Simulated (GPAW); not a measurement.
## HfGe2N4 monolayer in an electric field

How does HfGe2N4 monolayer screen a perpendicular field?

Main program and level: GPAW 26.7.0; GPAW, PAW setups; layer in a repeated cell with vacuum, relaxation of atoms and in-plane cell, in the first sound run; inputs show where later runs differ.

## 1. The starting structure

The cell holds 7 atoms: 4 N, 2 Ge and 1 Hf. Its edges and angles: a = 3.020 Å, b = 3.020 Å, c = 21.747 Å, α = 90.0°, β = 90.0°, γ = 120.0°. Vacuum lies along c.

## 2. Relaxation

Forces are removed first; all later runs use this geometry.

Contents of run.py:

```python
import json
import numpy as np
from ase import Atoms
from ase.filters import FrechetCellFilter
from ase.optimize import BFGS
from gpaw import GPAW, PW

slab = Atoms(
    ['N', 'Ge', 'N', 'Hf', 'N', 'Ge', 'N'],
    positions=[
        [0.00000, 0.00000, 7.00000],
        [-0.00000, 1.74360, 7.58776],
        [-0.00000, 1.74360, 9.42776],
        [0.00000, 0.00000, 10.87348],
        [-0.00000, 1.74360, 12.31919],
        [-0.00000, 1.74360, 14.15919],
        [0.00000, 0.00000, 14.74696]],
    cell=[[3.02, 0.0, 0.0], [-1.51, 2.6154, 0.0], [0.0, 0.0, 21.747]],
    pbc=[True, True, True])

slab.calc = GPAW(mode=PW(600), xc='PBE', kpts={'size': (12, 12, 1), 'gamma': True},
                 occupations={'name': 'fermi-dirac', 'width': 0.05}, nbands='200%',
                 convergence={'density': 1e-05}, maxiter=200,
                 symmetry={'tolerance': 1e-3}, txt='slab.txt')
result = {}
# The in-plane cell is free; stress needs a cell that repeats along all three vectors
path = []
opt = BFGS(FrechetCellFilter(slab, mask=[1, 1, 0, 0, 0, 1]), maxstep=0.2)
opt.attach(lambda: path.append((slab.get_potential_energy(), slab.positions.tolist(), slab.get_forces().tolist())))
result['relaxed'] = bool(opt.run(fmax=0.02, steps=45))
result['path'] = path
result['cell'] = slab.cell.tolist()
print('in-plane lattice', slab.cell.cellpar().round(4)[[0, 1, 5]])
energy = slab.get_potential_energy()
fermi = slab.calc.get_fermi_level()
v = slab.calc.get_electrostatic_potential().mean((0, 1)) - fermi
n = slab.calc.get_pseudo_density().mean((0, 1))
L = slab.cell[2, 2]
z = np.arange(len(v)) * L / len(v)
low, high = slab.positions[:, 2].min(), slab.positions[:, 2].max()
below, above = np.interp([low - 4.8, high + 4.8], z, v)
slopes = [np.interp(x, z, np.gradient(v, z)) for x in (low - 4.8, high + 4.8)]
eps = np.array([[slab.calc.get_eigenvalues(k, s) for k in range(len(slab.calc.get_ibz_k_points()))]
                for s in range(slab.calc.get_number_of_spins())]) - fermi
top, bottom = eps[eps < 0].max(), eps[eps > 0].min()
dipole = slab.get_dipole_moment()[2]
print(f'energy {energy:.4f} eV, Fermi level {fermi:.4f} eV, dipole {dipole:.5f} e A')
print(f'potential 4.8 A off the faces, from the Fermi level: lower {below:.4f} eV, upper {above:.4f} eV')
print(f'slope of the potential there: lower {slopes[0]:.5f}, upper {slopes[1]:.5f} eV/A')
print(f'nearest levels on the mesh: {top:.4f} and {bottom:.4f} eV')
print('magnetic moment', round(slab.get_magnetic_moment(), 3))
result.update(energy=energy, fermi=fermi, dipole=dipole, below=below, above=above, slopes=slopes, edges=[top, bottom],
              z=z.tolist(), v=v.tolist(), n=n.tolist(), positions=slab.positions.tolist(),
              forces=slab.get_forces(apply_constraint=False).tolist(), moments=slab.get_magnetic_moments().tolist())
json.dump(result, open('result.json', 'w'))
```

The run is started by

```console
> OMP_NUM_THREADS=1 OPENBLAS_NUM_THREADS=1 python run.py
```

The log of the run:

```text
Step          Energy          fmax
BFGS:    0      -51.113294        4.259440
BFGS:    1      -51.579903        2.266812
BFGS:    2      -51.989542        0.993291
BFGS:    3      -52.065018        0.669491
BFGS:    4      -52.184951        0.882781
BFGS:    5      -52.283996        0.926341
BFGS:    6      -52.395412        0.727720
BFGS:    7      -52.468193        0.320737
BFGS:    8      -52.474730        0.194398
BFGS:    9      -52.470522        0.150435
BFGS:   10      -52.464619        0.193122
BFGS:   11      -52.457402        0.151145
BFGS:   12      -52.454670        0.055148
BFGS:   13      -52.456591        0.005297
in-plane lattice [  3.1146   3.1146 120.    ]
energy -52.4566 eV, Fermi level 0.6222 eV, dipole 0.00035 e A
potential 4.8 A off the faces, from the Fermi level: lower 6.0139 eV, upper 6.0181 eV
slope of the potential there: lower -0.00216, upper 0.00034 eV/A
nearest levels on the mesh: -0.8944 and 0.8465 eV
magnetic moment 0.0
```

The job ended after 12 min (1 thread of INTEL XEON PLATINUM 8581C at 2.30GHz (Emerald Rapids), shared host; peak memory 0.48 GiB).

This step gave:

- dipole along the normal: 3.49e-4 e·Å
- levels nearest the Fermi level on the mesh: -0.8944, 0.8465 eV from the Fermi level

The electrostatic potential energy of an electron (without an applied field's), less the Fermi level, planar mean oscillates, so the rows of the table below give means over windows of 1.04 Å about each position, cut where the curve ends. Its maxima inside the range that stand out by 2 % of the span (Å: eV): 9.0: 1.24, 10.0: -7.51, 11.7: -7.51, 12.8: 1.25. Its minima: 7.7: -21.3, 9.7: -11.0, 10.9: -24.5, 12.1: -11.0, 14.1: -21.3.

Table of electrostatic potential energy of an electron (without an applied field's), less the Fermi level, planar mean by z; means over each step:

z (Å), electrostatic potential energy of an electron (without an applied field's), less the Fermi level, planar mean (eV) and a bar from the least value:
```
     0.52        6.0 ##############################
     1.56        6.0 ##############################
     2.60        6.0 ##############################
     3.64        6.0 ##############################
     4.68        6.0 ##############################
     5.72        5.5 #############################
     6.76       -5.6 ################
     7.80      -17.2 ###
     8.84       -1.0 ######################
     9.88       -9.1 ############
    10.92      -19.7 
    11.96       -8.2 #############
    13.00       -1.5 #####################
    14.04      -18.2 ##
    15.08       -3.5 ###################
    16.12        5.7 ##############################
    17.16        6.0 ##############################
    18.20        6.0 ##############################
    19.24        6.0 ##############################
    20.28        6.0 ##############################
    21.32        6.0 ##############################
```

The pseudo valence density, planar mean oscillates, so the rows of the table below give means over windows of 1 Å about each position, cut where the curve ends. Its maxima inside the range that stand out by 2 % of the span (Å: e/Å³): 7.3: 0.811, 8.2: 0.307, 9.7: 0.698, 10.8: 1.19, 12.0: 0.698, 13.6: 0.307, 14.4: 0.811. Its minima: 7.8: 0.167, 8.7: 0.205, 10.1: 0.619, 11.7: 0.619, 13.0: 0.205, 13.9: 0.167.

Pseudo valence density, planar mean against z; means over each step:

| z (Å) | pseudo valence density, planar mean (e/Å³) |
| --- | --- |
| 4 | 1.1e-4 |
| 5 | 0.00272 |
| 6 | 0.0742 |
| 7 | 0.612 |
| 8 | 0.286 |
| 9 | 0.342 |
| 10 | 0.674 |
| 11 | 0.966 |
| 12 | 0.627 |
| 13 | 0.271 |
| 14 | 0.401 |
| 15 | 0.474 |
| 16 | 0.0312 |
| 17 | 0.00119 |
| 18 | 5.1e-5 |

The relaxation lowered the energy of the cell by 1.34 eV (energies extrapolated to zero smearing; the optimiser's log prints free energies). The largest force left on a free atom is 0.0053 eV/Å.

## 3. Plane waves, PBE

The work function is the vacuum plateau of the electrostatic potential less the Fermi level; a dipole layer lets the two faces have plateaus of their own.

This step: GPAW, PAW setups; slab in vacuum (GPAW 26.7.0).

The cell differs from the one that the last finished run ended in (c 21.747 → 21.451 Å).

run.py: that of step 2 with these lines changed.

```diff
@@ -3,4 +3,2 @@
 from ase import Atoms
-from ase.filters import FrechetCellFilter
-from ase.optimize import BFGS
 from gpaw import GPAW, PW
@@ -10,25 +8,18 @@
     positions=[
-        [0.00000, 0.00000, 7.00000],
-        [-0.00000, 1.74360, 7.58776],
-        [-0.00000, 1.74360, 9.42776],
-        [0.00000, 0.00000, 10.87348],
-        [-0.00000, 1.74360, 12.31919],
-        [-0.00000, 1.74360, 14.15919],
-        [0.00000, 0.00000, 14.74696]],
-    cell=[[3.02, 0.0, 0.0], [-1.51, 2.6154, 0.0], [0.0, 0.0, 21.747]],
-    pbc=[True, True, True])
+        [-0.00000, 0.00000, 7.00000],
+        [-0.00000, 1.79821, 7.60843],
+        [-0.00000, 1.79821, 9.49354],
+        [-0.00000, 0.00000, 10.72575],
+        [-0.00000, 1.79821, 11.95794],
+        [-0.00000, 1.79821, 13.84305],
+        [-0.00000, 0.00000, 14.45149]],
+    cell=[[3.11458, 0.0, 0.0], [-1.55729, 2.69731, 0.0], [0.0, 0.0, 21.4515]],
+    pbc=[True, True, False])
 
-slab.calc = GPAW(mode=PW(600), xc='PBE', kpts={'size': (12, 12, 1), 'gamma': True},
+slab.calc = GPAW(mode=PW(500), xc='PBE', kpts={'size': (12, 12, 1), 'gamma': True},
                  occupations={'name': 'fermi-dirac', 'width': 0.05}, nbands='200%',
                  convergence={'density': 1e-05}, maxiter=200,
+                 poissonsolver={'dipolelayer': 'xy'},
                  symmetry={'tolerance': 1e-3}, txt='slab.txt')
 result = {}
-# The in-plane cell is free; stress needs a cell that repeats along all three vectors
-path = []
-opt = BFGS(FrechetCellFilter(slab, mask=[1, 1, 0, 0, 0, 1]), maxstep=0.2)
-opt.attach(lambda: path.append((slab.get_potential_energy(), slab.positions.tolist(), slab.get_forces().tolist())))
-result['relaxed'] = bool(opt.run(fmax=0.02, steps=45))
-result['path'] = path
-result['cell'] = slab.cell.tolist()
-print('in-plane lattice', slab.cell.cellpar().round(4)[[0, 1, 5]])
 energy = slab.get_potential_energy()
```

The log of the run:

```text
energy -50.7868 eV, Fermi level 0.7237 eV, dipole 0.00097 e A
potential 4.8 A off the faces, from the Fermi level: lower 6.0032 eV, upper 6.0092 eV
slope of the potential there: lower -0.00109, upper 0.00109 eV/A
nearest levels on the mesh: -0.8760 and 0.8147 eV
magnetic moment 0.0
```

Run time: 46 s. Hardware: 1 thread; peak memory 0.27 GiB.

This step gave:

```
dipole along the normal                    : 9.67e-4 e·Å
levels nearest the Fermi level on the mesh : -0.8760, 0.8147 eV from the Fermi level
upper work function                        : 6.009 eV
lower work function                        : 6.003 eV
upper ionisation energy                    : 6.885 eV
```

The electrostatic potential energy of an electron (without an applied field's), less the Fermi level, planar mean oscillates, so the rows of the table below give means over windows of 1.05 Å about each position, cut where the curve ends. Its maxima inside the range that stand out by 2 % of the span (Å: eV): 8.8: 1.25, 9.9: -7.50, 11.6: -7.50, 12.6: 1.25. Its minima: 7.6: -21.3, 9.5: -10.8, 10.7: -24.5, 12.0: -10.8, 13.9: -21.3.

Table of electrostatic potential energy of an electron (without an applied field's), less the Fermi level, planar mean by z; means over each step:

| z (Å) | electrostatic potential energy of an electron (without an applied field's), less the Fermi level, planar mean (eV) |
| --- | --- |
| 0.53 | 6.00 |
| 1.58 | 6.00 |
| 2.63 | 6.00 |
| 3.68 | 6.00 |
| 4.73 | 5.97 |
| 5.78 | 5.05 |
| 6.83 | -10.3 |
| 7.88 | -13.8 |
| 8.93 | -1.81 |
| 9.98 | -11.5 |
| 11.03 | -17.5 |
| 12.08 | -5.92 |
| 13.13 | -4.95 |
| 14.18 | -18.3 |
| 15.23 | 1.82 |
| 16.28 | 5.87 |
| 17.33 | 6.00 |
| 18.38 | 6.01 |
| 19.43 | 6.01 |
| 20.48 | 6.01 |

The pseudo valence density, planar mean oscillates, so the rows of the table below give means over windows of 1 Å about each position, cut where the curve ends. Its maxima inside the range that stand out by 2 % of the span (Å: e/Å³): 7.1: 0.815, 8.0: 0.308, 9.6: 0.694, 10.7: 1.22, 11.9: 0.694, 13.4: 0.308, 14.4: 0.815. Its minima: 7.7: 0.169, 8.4: 0.211, 10.0: 0.616, 11.5: 0.616, 13.0: 0.211, 13.8: 0.169.

The pseudo valence density, planar mean by z; means over each step:

| z (Å) | pseudo valence density, planar mean (e/Å³) |
| --- | --- |
| 3 | 9.6e-6 |
| 4 | 1.9e-4 |
| 5 | 0.00444 |
| 6 | 0.116 |
| 7 | 0.634 |
| 8 | 0.251 |
| 9 | 0.405 |
| 10 | 0.715 |
| 11 | 0.921 |
| 12 | 0.591 |
| 13 | 0.256 |
| 14 | 0.475 |
| 15 | 0.371 |
| 16 | 0.0193 |
| 17 | 7.5e-4 |
| 18 | 3.4e-5 |

The layer is gapped, so the Fermi level lies somewhere inside the gap, set by smearing and numerics, and these work functions are no property of the material; the band edges below the vacuum level are. The potential is flat to 0.001 eV/Å where it is read, so the vacuum is wide enough.

## 4. In a field

A uniform field along the normal polarises the slab; the atoms stay fixed, so this is the electronic response alone.

run.py: that of step 3 with these lines changed.

```diff
@@ -4,2 +4,3 @@
 from gpaw import GPAW, PW
+from gpaw.external import ConstantElectricField
 
@@ -22,2 +23,3 @@
                  poissonsolver={'dipolelayer': 'xy'},
+                 external=ConstantElectricField(-0.2, [0, 0, 1]),
                  symmetry={'tolerance': 1e-3}, txt='slab.txt')
```

The log of the run:

```text
energy -50.7946 eV, Fermi level 0.7210 eV, dipole -0.07816 e A
potential 4.8 A off the faces, from the Fermi level: lower 5.1681 eV, upper 6.8516 eV
slope of the potential there: lower -0.00108, upper 0.00110 eV/A
nearest levels on the mesh: -0.8691 and 0.8134 eV
magnetic moment 0.0
```

Wall time 2.7 min (1 thread); peak memory 0.59 GiB.

Numbers from this step:

| Quantity | Value |
| --- | --- |
| dipole along the normal | -0.07816 e·Å |
| levels nearest the Fermi level on the mesh | -0.8691, 0.8134 eV from the Fermi level |
| potential below the slab, the applied field's own ramp left out | 5.168 eV from the Fermi level |
| potential above the slab, the applied field's own ramp left out | 6.852 eV from the Fermi level |

The electrostatic potential energy of an electron (without an applied field's), less the Fermi level, planar mean oscillates, so the rows of the table below give means over windows of 1.05 Å about each position, cut where the curve ends. Its maxima inside the range that stand out by 2 % of the span (Å: eV): 8.8: 0.897, 9.9: -7.66, 11.6: -7.34, 12.6: 1.61. Its minima: 7.6: -21.9, 9.5: -11.0, 10.7: -24.5, 12.0: -10.6, 13.9: -20.7.

Electrostatic potential energy of an electron (without an applied field's), less the Fermi level, planar mean against z; means over each step:

| z (Å) | electrostatic potential energy of an electron (without an applied field's), less the Fermi level, planar mean (eV) |
| --- | --- |
| 0.53 | 5.32 |
| 1.58 | 5.17 |
| 2.63 | 5.17 |
| 3.68 | 5.16 |
| 4.73 | 5.13 |
| 5.78 | 4.24 |
| 6.83 | -11.0 |
| 7.88 | -14.3 |
| 8.93 | -2.14 |
| 9.98 | -11.7 |
| 11.03 | -17.4 |
| 12.08 | -5.66 |
| 13.13 | -4.51 |
| 14.18 | -17.7 |
| 15.23 | 2.60 |
| 16.28 | 6.70 |
| 17.33 | 6.84 |
| 18.38 | 6.85 |
| 19.43 | 6.85 |
| 20.48 | 6.85 |

Force by atom:

| atom | x (eV/Å) | y (eV/Å) | z (eV/Å) | size |
| --- | --- | --- | --- | --- |
| N1 | 0.000 | 0.000 | 0.073 | 0.073 |
| Ge2 | 0.000 | 0.000 | -0.054 | 0.054 |
| N3 | 0.000 | 0.000 | 0.043 | 0.043 |
| Hf4 | 0.000 | 0.000 | -0.094 | 0.094 |
| N5 | 0.000 | 0.000 | 0.136 | 0.136 |
| Ge6 | 0.000 | 0.000 | -0.151 | 0.151 |
| N7 | 0.000 | 0.000 | 0.049 | 0.049 |

The dipole is now -0.0782 e Å, against 9.7e-4 in the run without a field.

## 5. In a field

run.py: that of step 4 with these lines changed.

```diff
@@ -23,3 +23,3 @@
                  poissonsolver={'dipolelayer': 'xy'},
-                 external=ConstantElectricField(-0.2, [0, 0, 1]),
+                 external=ConstantElectricField(-0.1, [0, 0, 1]),
                  symmetry={'tolerance': 1e-3}, txt='slab.txt')
```

The log of the run:

```text
energy -50.7888 eV, Fermi level 0.7223 eV, dipole -0.03907 e A
potential 4.8 A off the faces, from the Fermi level: lower 5.5872 eV, upper 6.4287 eV
slope of the potential there: lower -0.00108, upper 0.00109 eV/A
nearest levels on the mesh: -0.8735 and 0.8151 eV
magnetic moment 0.0
```

Run time: 2.7 min. Hardware: 1 thread; peak memory 0.59 GiB.

Numbers from this step:

```yaml
dipole_along_the_normal: -0.03907 e·Å
levels_nearest_the_fermi_level_on_the_mesh: -0.8735, 0.8151 eV from the Fermi level
potential_below_the_slab_the_applied_field_s_own_ramp_left_out: 5.587 eV from the Fermi level
potential_above_the_slab_the_applied_field_s_own_ramp_left_out: 6.429 eV from the Fermi level
```

The electrostatic potential energy of an electron (without an applied field's), less the Fermi level, planar mean oscillates, so the rows of the table below give means over windows of 1.05 Å about each position, cut where the curve ends. Its maxima inside the range that stand out by 2 % of the span (Å: eV): 8.8: 1.07, 9.9: -7.58, 11.6: -7.42, 12.6: 1.43. Its minima: 7.6: -21.6, 9.5: -10.9, 10.7: -24.5, 12.0: -10.7, 13.9: -21.0.

Table of electrostatic potential energy of an electron (without an applied field's), less the Fermi level, planar mean by z; means over each step:

z (Å), electrostatic potential energy of an electron (without an applied field's), less the Fermi level, planar mean (eV) and a bar from the least value:
```
     0.53        5.7 #############################
     1.58        5.6 #############################
     2.63        5.6 #############################
     3.68        5.6 #############################
     4.73        5.6 #############################
     5.78        4.6 ############################
     6.83      -10.7 #########
     7.88      -14.0 #####
     8.93       -2.0 ####################
     9.98      -11.6 ########
    11.03      -17.5 #
    12.08       -5.8 ###############
    13.13       -4.7 ################
    14.18      -18.0 
    15.23        2.2 #########################
    16.28        6.3 ##############################
    17.33        6.4 ##############################
    18.38        6.4 ##############################
    19.43        6.4 ##############################
    20.48        6.4 ##############################
```

Force by atom:

| atom | x (eV/Å) | y (eV/Å) | z (eV/Å) | size |
| --- | --- | --- | --- | --- |
| N1 | 0.0000 | 0.0001 | 0.0429 | 0.0429 |
| Ge2 | 0.0000 | -0.0001 | -0.0029 | 0.0029 |
| N3 | 0.0000 | -0.0001 | -0.0015 | 0.0015 |
| Hf4 | 0.0000 | 0.0001 | -0.0473 | 0.0473 |
| N5 | 0.0000 | -0.0001 | 0.0914 | 0.0914 |
| Ge6 | 0.0000 | -0.0001 | -0.0998 | 0.0998 |
| N7 | 0.0000 | 0.0001 | 0.0179 | 0.0179 |

The dipole is now -0.0391 e Å, against 9.7e-4 in the run without a field.

## 6. Field on

run.py: that of step 5 with these lines changed.

```diff
@@ -23,3 +23,3 @@
                  poissonsolver={'dipolelayer': 'xy'},
-                 external=ConstantElectricField(-0.1, [0, 0, 1]),
+                 external=ConstantElectricField(-0.05, [0, 0, 1]),
                  symmetry={'tolerance': 1e-3}, txt='slab.txt')
```

The log of the run:

```text
energy -50.7873 eV, Fermi level 0.7229 eV, dipole -0.01953 e A
potential 4.8 A off the faces, from the Fermi level: lower 5.7968 eV, upper 6.2174 eV
slope of the potential there: lower -0.00108, upper 0.00109 eV/A
nearest levels on the mesh: -0.8749 and 0.8153 eV
magnetic moment 0.0
```

The job ended after 2.4 min (1 thread; peak memory 0.58 GiB).

## 7. Field on

run.py: that of step 6 with these lines changed.

```diff
@@ -23,3 +23,3 @@
                  poissonsolver={'dipolelayer': 'xy'},
-                 external=ConstantElectricField(-0.05, [0, 0, 1]),
+                 external=ConstantElectricField(0.05, [0, 0, 1]),
                  symmetry={'tolerance': 1e-3}, txt='slab.txt')
```

The log of the run:

```text
energy -50.7873 eV, Fermi level 0.7229 eV, dipole 0.01953 e A
potential 4.8 A off the faces, from the Fermi level: lower 6.2175 eV, upper 5.7968 eV
slope of the potential there: lower -0.00109, upper 0.00108 eV/A
nearest levels on the mesh: -0.8749 and 0.8153 eV
magnetic moment 0.0
```

Elapsed: 2.4 min, on 1 thread; peak memory 0.59 GiB.

The electrostatic potential energy of an electron (without an applied field's), less the Fermi level, planar mean oscillates, so the rows of the table below give means over windows of 1.05 Å about each position, cut where the curve ends. Its maxima inside the range that stand out by 2 % of the span (Å: eV): 8.8: 1.34, 9.9: -7.46, 11.6: -7.54, 12.6: 1.16. Its minima: 7.6: -21.2, 9.5: -10.8, 10.7: -24.5, 12.0: -10.9, 13.9: -21.4.

The electrostatic potential energy of an electron (without an applied field's), less the Fermi level, planar mean by z; means over each step:

| z (Å) | electrostatic potential energy of an electron (without an applied field's), less the Fermi level, planar mean (eV) |
| --- | --- |
| 0.53 | 6.18 |
| 1.58 | 6.22 |
| 2.63 | 6.22 |
| 3.68 | 6.21 |
| 4.73 | 6.18 |
| 5.78 | 5.25 |
| 6.83 | -10.2 |
| 7.88 | -13.7 |
| 8.93 | -1.73 |
| 9.98 | -11.5 |
| 11.03 | -17.5 |
| 12.08 | -5.98 |
| 13.13 | -5.05 |
| 14.18 | -18.5 |
| 15.23 | 1.63 |
| 16.28 | 5.66 |
| 17.33 | 5.79 |
| 18.38 | 5.80 |
| 19.43 | 5.80 |
| 20.48 | 5.80 |

(Part 1 of 2 ends here.)

[Logs are printed without paths, hosts, clocks, repeated set-up lines and the standing remarks that a program may print on its own settings, such as how far it seeks lower states.]

[Hosts, paths, dates, database ids (printed as entryN), source tags and the programs' standing remarks are cut or masked in the printed files.]
